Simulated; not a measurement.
## Magnetic starts on AgRhO2 in the delafossite structure

Several magnetic starts are tried on AgRhO2 in the delafossite structure.

Calculated with an electronic-structure code; PBEsol with U = 1.6 eV on Rh d, ortho-atomic projectors; plane waves, U on orthogonalised atomic orbitals unless named otherwise, collinear spin, no spin–orbit coupling.

## Step 1: The starting structure

The structure is trigonal, space group R-3m (No. 166). Conventional cell: a = 3.030 Å, b = 3.030 Å, c = 18.466 Å, α = 90.00°, β = 90.00°, γ = 120.00°. Nearest to Ag lie 2 O at 2.06 Å. Rh has 6 O at 2.02 Å nearest. O has 3 Rh at 2.02 Å and 1 Ag at 2.06 Å nearest. delafossite prototype, lattice guessed from radii. Farther neighbours and most contacts between anions are not listed.

This cell was built for the study (delafossite prototype, lattice guessed from radii), not taken from an experiment; the compound need not form in this structure.

The cell was relaxed beforehand under PBEsol with U = 2 eV on Rh d, ortho-atomic projectors, D3(BJ) dispersion, from parallel moments.

## Step 2: A first run with parallel moments

One run in the crystal's own cell, under PBEsol with U = 1.6 eV on Rh d, ortho-atomic projectors, shows which elements keep a moment. Transition or f elements with 0.3 μB or more enter the spin model; moments induced on other atoms do not.

input.yaml reads:

```yaml
crystal:
  lattice:
    - [1.515128727, 0.874759978, 6.155304907]
    - [-1.515128727, 0.874759978, 6.155304907]
    - [0.0, -1.749519957, 6.155304907]
  atoms:
    - { symbol: Ag, position: [0.0, 0.0, 0.0] }
    - { symbol: Rh, position: [0.5, 0.5, 0.5], spin: 1.0 }
    - { symbol: O, position: [0.11173886, 0.11173886, 0.11173886] }
    - { symbol: O, position: [0.88826114, 0.88826114, 0.88826114] }
magnetization:
  spin_polarized: true
kpoints:
  mp_grid: { grid: [10, 10, 10] }
hamiltonian:
  xc: pbesol
  hubbard:
    sites: [{ species: Rh, l: d, u_eff: 1.6 }]
    projectors: ortho-atomic
scf:
  occupations: { method: fermi_dirac, width: 0.05 }
output:
  eigenvalues: true
```

Run with:

```
dft run input.yaml --threads 4 --pin off --max-ram 8192MiB --backend cpu --events-out ev --progress --plain --runs-dir out
```

Numbers of over 12 decimals in the logs are rounded to 6 here.

Output:

```text
basis.fft_grid_basis auto: the FFT boxes are laid along the combinations [[1, 0, -1], [0, 1, -1], [0, 0, 1]] of the cell's own vectors, 3.030, 3.030 and 6.399 Å long. The dense box has 24×24×45 points. Along the cell's own vectors, as sized, it would have 45×45×45, 3.52 times as many. Of the 12 symmetry operations that the crystal satisfies within crystal.symmetry.tolerance (time reversal apart; of a slab, those that [...]
Engine: dft, aarch64-unknown-linux-gnu
Pseudopotentials: kind: paw
Pseudopotential: Ag, paw, valence charge 19, recommended cutoff 420 eV (normal), Ag.paw
Pseudopotential: Rh, paw, valence charge 17, recommended cutoff 420 eV (normal), Rh.paw
Pseudopotential: O, paw, valence charge 6, recommended cutoff 420 eV (normal), O.paw
Functional definition: PBEsol
  exchange = pbesol_x
  correlation = pbesol_c
Crystal: 4 atoms, lattice volume = 48.948 Å³
Basis set: ecut = 420 eV, 939 PW (Γ), FFT grids on a1−a3, a2−a3, a3
Bands: 30, of which v1, the nominal top of the filled ones, is band 24 counted from 1 (23 counted from 0)
Symmetry: 12 space group operations
Space group: R-3m (ITA 166), of the structure as read, at distance tolerance 3.7e-5 Å
Magnetic group: BNS 166.97 (UNI 1327), of the structure as read, at distance tolerance 3.7e-5 Å
k-points: 116 of 1000
Non-local potential: Ag, projectors of the file, l = 0: 3, l = 1: 2, l = 2: 2, l = 3: 1
Non-local potential: Rh, projectors of the file, l = 0: 3, l = 1: 2, l = 2: 2, l = 3: 1
Non-local potential: O, projectors of the file, l = 0: 2, l = 1: 2, l = 2: 1
PAW form: soft (Blöchl's): semilocal exchange-correlation on the pseudo side does not see the compensation charge
PAW frozen core: Ag, regenerated for the run's functional, and the local potential with it (the file was generated under x = pbe(κ = 0.804, μ = 0.219515), c = pbe(β = 0.066725))
PAW frozen core: Rh, regenerated for the run's functional, and the local potential with it (the file was generated under x = pbe(κ = 0.804, μ = 0.219515), c = pbe(β = 0.066725))
PAW frozen core: O, regenerated for the run's functional, and the local potential with it (the file was generated under x = pbe(κ = 0.804, μ = 0.219515), c = pbe(β = 0.066725))
PAW one-centre angular grid: Ag, 590 points (default); XC on 64 Gauss nodes
PAW one-centre angular grid: Rh, 590 points (default); XC on 64 Gauss nodes
PAW one-centre angular grid: O, 110 points (default); XC on 64 Gauss nodes
Initial density: superposition of atomic densities (chi_scale 0.1, normalization cell, long waves kept (reshape's long-wave potential 0.89 eV rms))
Starting moments: Σ|m| = 1 μB on 1 of 4 sites
Initial wavefunctions: pseudopotential atomic-orbital guess
[...]
iter 16 did not close the SCF: its close was put off for a magnetic moment that had not settled (scf_convergence_deferred on its scf_iter line)
SCF iter  16: F=-14978.977078 eV  HF=-14978.977078 eV  |F-HF|=2.55e-11  |Δ(HF+E_count)|=   1.25e-9  Δρ=5.98e-7 (↑4.52e-7 ↓5.98e-7)  dr2=2.38e-10  dr2_m=7.22e-11  M=0.000 μB ∫|m|=0.000 μB  β_m=0.94  ethr=2.13e-11  ⟨swp⟩=1.0  Hψ=19049  notcnv=0
SCF iter  17: F=-14978.977078 eV  HF=-14978.977078 eV  |F-HF|=1.09e-11  |Δ(HF+E_count)|=  1.24e-10  Δρ=1.21e-7 (↑1.21e-7 ↓1.10e-7)  dr2=2.34e-11  dr2_m=1.73e-12  M=0.000 μB ∫|m|=0.000 μB  ethr=1.00e-12  ⟨swp⟩=1.0  Hψ=16660  notcnv=0
SCF 1 converged in 17 iterations: F = -14978.977078 eV  dr2 = 2.34e-11
[...]
WARN: the starting moments were not kept: the SCF closed with an absolute magnetisation of 1.2e-6 μB, where they sum to 1 μB in size (1 site). That is at most 0.1 of that sum. Measured as dr2_m measures the in/out step, that magnetisation stands 2.6e-13 eV from none, at or under the dr2_threshold of 1.0e-7 eV: it is no larger than a step whose dr2_m would equal this threshold. The system may hold no moment; this SCF  [...]
SCF converged after 17 iterations
Magnetization: 0.0000 μB (24.0000 up, 24.0000 down)
Absolute magnetization: 0.0000 μB (∫|ρ↑−ρ↓|, with the PAW one-centre terms)
Spin contamination: 0.0000 ħ² per cell (⟨S²⟩ above its minimum at these occupations)
Per-site moments (μB) at R_I (Å): [(2.155073912542618e-7, 0.851136), (2.0836928923225815e-7, 0.834190), (3.351681681359917e-8, 0.834190), (3.351681675012783e-8, 0.834190)]
Free energy (F): -14978.977078 eV
Harris-Foulkes:  -14978.977078 eV  (|F-HF|=1.09e-11)
Internal energy: -14978.977072 eV  (E = F + TS)
E sigma→0 (E₀):  -14978.977075 eV
Entropy (-TS):   -0.000006 eV (-0.002 meV/atom)
Fermi energy:    14.254872 eV
--- Per-component energies (eV) ---
  E_band       = -465.427658
  E_kinetic    = 1448.966606
  E_local      = -5114.940921  (includes V_loc(G=0)·N_el)
  E_nonlocal   = 538.802838
  E_hartree    = 2058.551736
  E_xc         = -547.415230
  E_vxc        = -695.962988  (∫ρ·V_xc dr)
  E_hubbard    = 0.859416  (on-site DFT+U / exact-exchange correction)
  E_vhub       = -4.344701  (the Hubbard potential's part of the band-sum identity)
  E_paw        = -7663.777033  (= ΣΔE_a)
  E_vpaw       = -755.058505  (= ΣTr[D̂ρ^β])
  E_aug_tail   = 0.006381  (compensation charges beyond the density's cutoff)
  E_ewald      = -5700.700380
  E_core_change = 0.669515  (= ΣΔE_core)
  E_smearing   = -0.000006  (= −TS)
  E_closure    = 0.000000  (closes the sum)
  Σ components = -14978.977078   (vs F -14978.977078, Δ=0.00e0)
--- Band table (eV; the first three rows and the last of 232) ---
  k-point 0 ↑: bands = [... 20 lower, 11.0421, 11.7323, 11.7323, 12.5164, 15.5718, 17.1573, 17.1573, 19.6670, ... 2 higher]
  k-point 1 ↑: bands = [... 20 lower, 10.7150, 12.0735, 12.2257, 12.5725, 15.7174, 16.8192, 17.0884, 20.1490, ... 2 higher]
  k-point 2 ↑: bands = [... 20 lower, 10.7658, 12.3269, 12.7716, 12.7811, 15.8677, 16.4018, 16.9470, 21.1369, ... 2 higher]
  k-point 115 ↓: bands = [... 20 lower, 11.6756, 11.9264, 11.9264, 13.5015, 16.4198, 16.9730, 16.9730, 18.2095, ... 2 higher]
Occupation matrices written to <dir>
```

Wall time 7.7 s (4 threads of Arm Neoverse V2, shared host); peak memory 0.56 GiB.

No atom keeps a moment above 0.05 μB.

The run ends non-magnetic; no element reaches 0.3 μB.

## Step 3: Parallel start

The parallel start is run again with a narrower occupation width, which is kinder to small moments.

Edit input.yaml of step 2 so:

```diff
@@ -20,3 +20,3 @@
 scf:
-  occupations: { method: fermi_dirac, width: 0.05 }
+  occupations: { method: fermi_dirac, width: 0.04 }
 output:
```

Output:

```text
[...]
Crystal: 4 atoms, lattice volume = 48.948 Å³
Basis set: ecut = 420 eV, 939 PW (Γ), FFT grids on a1−a3, a2−a3, a3
Bands: 30, of which v1, the nominal top of the filled ones, is band 24 counted from 1 (23 counted from 0)
Symmetry: 12 space group operations
[...]
k-points: 116 of 1000
[...]
Starting moments: Σ|m| = 1 μB on 1 of 4 sites
[...]
SCF iter   1: F=—  HF=-14982.619741 eV  |F-HF|=—  |Δ(HF+E_count)|=         —  Δρ=9.29e-2 (↑8.86e-2 ↓9.29e-2)  dr2=4.59e1  dr2_m=2.19e-1  M=1.487 μB ∫|m|=1.488 μB  β_m=1.00  ethr=3.10e-3  ⟨swp⟩=5.6  Hψ=25489  notcnv=0
[...]
SCF iter  17: F=-14978.977077 eV  HF=-14978.977077 eV  |F-HF|=1.27e-11  |Δ(HF+E_count)|=  1.20e-10  Δρ=1.22e-7 (↑1.22e-7 ↓1.11e-7)  dr2=2.31e-11  dr2_m=1.80e-12  M=0.000 μB ∫|m|=0.000 μB  ethr=1.00e-12  ⟨swp⟩=1.0  Hψ=16499  notcnv=0
SCF 1 converged in 17 iterations: F = -14978.977077 eV  dr2 = 2.31e-11
[...]
SCF converged after 17 iterations
Magnetization: 0.0000 μB (24.0000 up, 24.0000 down)
Absolute magnetization: 0.0000 μB (∫|ρ↑−ρ↓|, with the PAW one-centre terms)
[...]
Per-site moments (μB) at R_I (Å): [(2.1946367135447043e-7, 0.851136), (2.1109632019158503e-7, 0.834190), (3.354381659639684e-8, 0.834190), (3.354381657325111e-8, 0.834190)]
Free energy (F): -14978.977077 eV
[...]
Internal energy: -14978.977077 eV  (E = F + TS)
E sigma→0 (E₀):  -14978.977077 eV
Entropy (-TS):   -0.000001 eV (-0.000 meV/atom)
Fermi energy:    14.246550 eV
[...]
--- Band table (eV; the first three rows and the last of 232) ---
  k-point 0 ↑: bands = [... 20 lower, 11.0421, 11.7323, 11.7323, 12.5164, 15.5718, 17.1573, 17.1573, 19.6670, ... 2 higher]
  k-point 1 ↑: bands = [... 20 lower, 10.7150, 12.0735, 12.2257, 12.5725, 15.7174, 16.8192, 17.0884, 20.1490, ... 2 higher]
  k-point 2 ↑: bands = [... 20 lower, 10.7658, 12.3269, 12.7716, 12.7811, 15.8677, 16.4018, 16.9470, 21.1369, ... 2 higher]
  k-point 115 ↓: bands = [... 20 lower, 11.6756, 11.9264, 11.9264, 13.5015, 16.4198, 16.9730, 16.9730, 18.2095, ... 2 higher]
Occupation matrices written to <dir>
```

Elapsed: 7.6 s, on 4 threads; peak memory 0.57 GiB.

No atom keeps a moment above 0.05 μB.

The run ends non-magnetic.

## Step 4: Compensated q=(0,0,1/2) +− start

Some crystals lose a parallel moment but keep an opposed one, so this pattern is tried.

input.yaml, the sections that differ from step 3:

```yaml
crystal:
  lattice:
    - [1.515128727, 0.874759978, 6.155304907]
    - [-1.515128727, 0.874759978, 6.155304907]
    - [0.0, -3.499039914, 12.310609814]
  atoms:
    - { symbol: Ag, position: [0.0, 0.0, 0.0] }
    - { symbol: Ag, position: [0.0, 0.0, 0.5] }
    - { symbol: Rh, position: [0.5, 0.5, 0.25], spin: 1.0 }
    - { symbol: Rh, position: [0.5, 0.5, 0.75], spin: -1.0 }
    - { symbol: O, position: [0.11173886, 0.11173886, 0.05586943] }
    - { symbol: O, position: [0.11173886, 0.11173886, 0.55586943] }
    - { symbol: O, position: [0.88826114, 0.88826114, 0.44413057] }
    - { symbol: O, position: [0.88826114, 0.88826114, 0.94413057] }
kpoints:
  mp_grid: { grid: [10, 10, 5] }
output:
  eigenvalues: true
  write_density: true
  write_potential: true
  elf: true
  volumetric_format: npy
# magnetization, hamiltonian, scf: as in step 3
```

Output:

```text
[...]
Crystal: 8 atoms, lattice volume = 97.897 Å³
Basis set: ecut = 420 eV, 1897 PW (Γ), FFT grids on a1−a2, a2, −a1−a2+a3
Bands: 59, of which v1, the nominal top of the filled ones, is band 48 counted from 1 (47 counted from 0)
Symmetry: 4 space group operations
[...]
k-points: 141 of 500
[...]
Starting moments: Σ|m| = 2 μB on 2 of 8 sites
[...]
k-point 1 ↑: bands = [... 44 lower, 12.5725, 12.6374, 12.8438, 13.2120, 15.7174, 16.0695, 16.5260, 16.8192, ... 7 higher]
  k-point 2 ↑: bands = [... 44 lower, 12.7716, 12.7811, 12.9989, 13.0576, 15.8422, 15.8677, 16.3914, 16.4018, ... 7 higher]
  k-point 140 ↓: bands = [... 44 lower, 12.7885, 12.9110, 13.3783, 13.5238, 14.7121, 15.2298, 16.8717, 16.9168, ... 7 higher]
Occupation matrices written to <dir>
[key lines of the parts left out:]
SCF converged after 17 iterations
Magnetization: 0.0000 μB (48.0000 up, 48.0000 down)
Free energy (F): -29957.954158 eV
Fermi energy:    14.246553 eV
```

It took 63 s on 4 threads; peak memory 1.9 GiB; 4.2 min of CPU time.

No atom keeps a moment above 0.05 μB.

The run ends non-magnetic.

## Step 5: Compensated q=(0,1/2,1/2) +− start

Some crystals lose a parallel moment but keep an opposed one, so this pattern is tried.

This run holds the same structure in another cell (b 6.399 → 12.798 Å, c 12.798 → 12.434 Å, α 27.4 → 13.7°, β 27.4 → 24.0°).

input.yaml, the sections that differ from step 4:

```yaml
crystal:
  lattice:
    - [1.515128727, 0.874759978, 6.155304907]
    - [-3.030257454, 1.749519956, 12.310609814]
    - [-1.515128727, -0.874759979, 12.310609814]
  atoms:
    - { symbol: Ag, position: [0.0, 0.0, 0.0] }
    - { symbol: Ag, position: [0.0, 0.5, 0.0] }
    - { symbol: Rh, position: [0.5, 0.0, 0.5], spin: 1.0 }
    - { symbol: Rh, position: [0.5, 0.5, 0.5], spin: -1.0 }
    - { symbol: O, position: [0.11173886, 0.0, 0.11173886] }
    - { symbol: O, position: [0.11173886, 0.5, 0.11173886] }
    - { symbol: O, position: [0.88826114, 0.0, 0.88826114] }
    - { symbol: O, position: [0.88826114, 0.5, 0.88826114] }
kpoints:
  mp_grid: { grid: [10, 10, 10] }
output:
  eigenvalues: true
# magnetization, hamiltonian, scf: as in step 4
```

Output:

```text
[...]
Crystal: 8 atoms, lattice volume = 97.897 Å³
Basis set: ecut = 420 eV, 1909 PW (Γ), FFT grids on a1, a2−a3, −2a1+a3
Bands: 59, of which v1, the nominal top of the filled ones, is band 48 counted from 1 (47 counted from 0)
Symmetry: 4 space group operations
[...]
k-points: 312 of 1000
[...]
Starting moments: Σ|m| = 2 μB on 2 of 8 sites
[...]
k-point 1 ↑: bands = [... 44 lower, 12.5725, 12.7296, 12.7776, 13.4880, 15.7174, 15.8356, 16.8192, 16.9109, ... 7 higher]
  k-point 2 ↑: bands = [... 44 lower, 12.7716, 12.7811, 12.9204, 13.5227, 15.7412, 15.8677, 16.4018, 16.6190, ... 7 higher]
  k-point 311 ↓: bands = [... 44 lower, 13.0143, 13.0143, 13.1955, 13.1955, 15.5463, 15.5463, 16.7943, 16.7943, ... 7 higher]
Occupation matrices written to <dir>
[key lines of the parts left out:]
SCF converged after 17 iterations
Magnetization: 0.0000 μB (48.0000 up, 48.0000 down)
Free energy (F): -29957.954131 eV
Fermi energy:    14.252153 eV
```

The job ended after 2.6 min (4 threads; peak memory 3.6 GiB).

No atom keeps a moment above 0.05 μB.

The run ends non-magnetic.

## Step 6: What came out

| Property | Result |
| --- | --- |
| start “parallel +” | non-magnetic |
| start “compensated q=(0,0,1/2) +−” | non-magnetic |
| start “compensated q=(0,1/2,1/2) +−” | non-magnetic |

AgRhO2 in the delafossite structure keeps no moment at this level from any start that finished. The cell was built from a prototype and relaxed; a distortion that needs a larger cell, or another structure that the compound may prefer, is not captured.

[Logs and program files are shortened in this print: banners, set-up blocks, solver, clock and traceback lines can be left out without a mark of their own.]

[Logs are printed without paths, hosts, clocks, repeated set-up lines and the standing remarks that a program may print on its own settings, such as how far it seeks lower states.]

[Hosts, paths, dates, database ids (printed as entryN), source tags and the programs' standing remarks are cut or masked in the printed files.]

[Where a cell is said to come from a database of computed structures, the database is the Materials Project.]
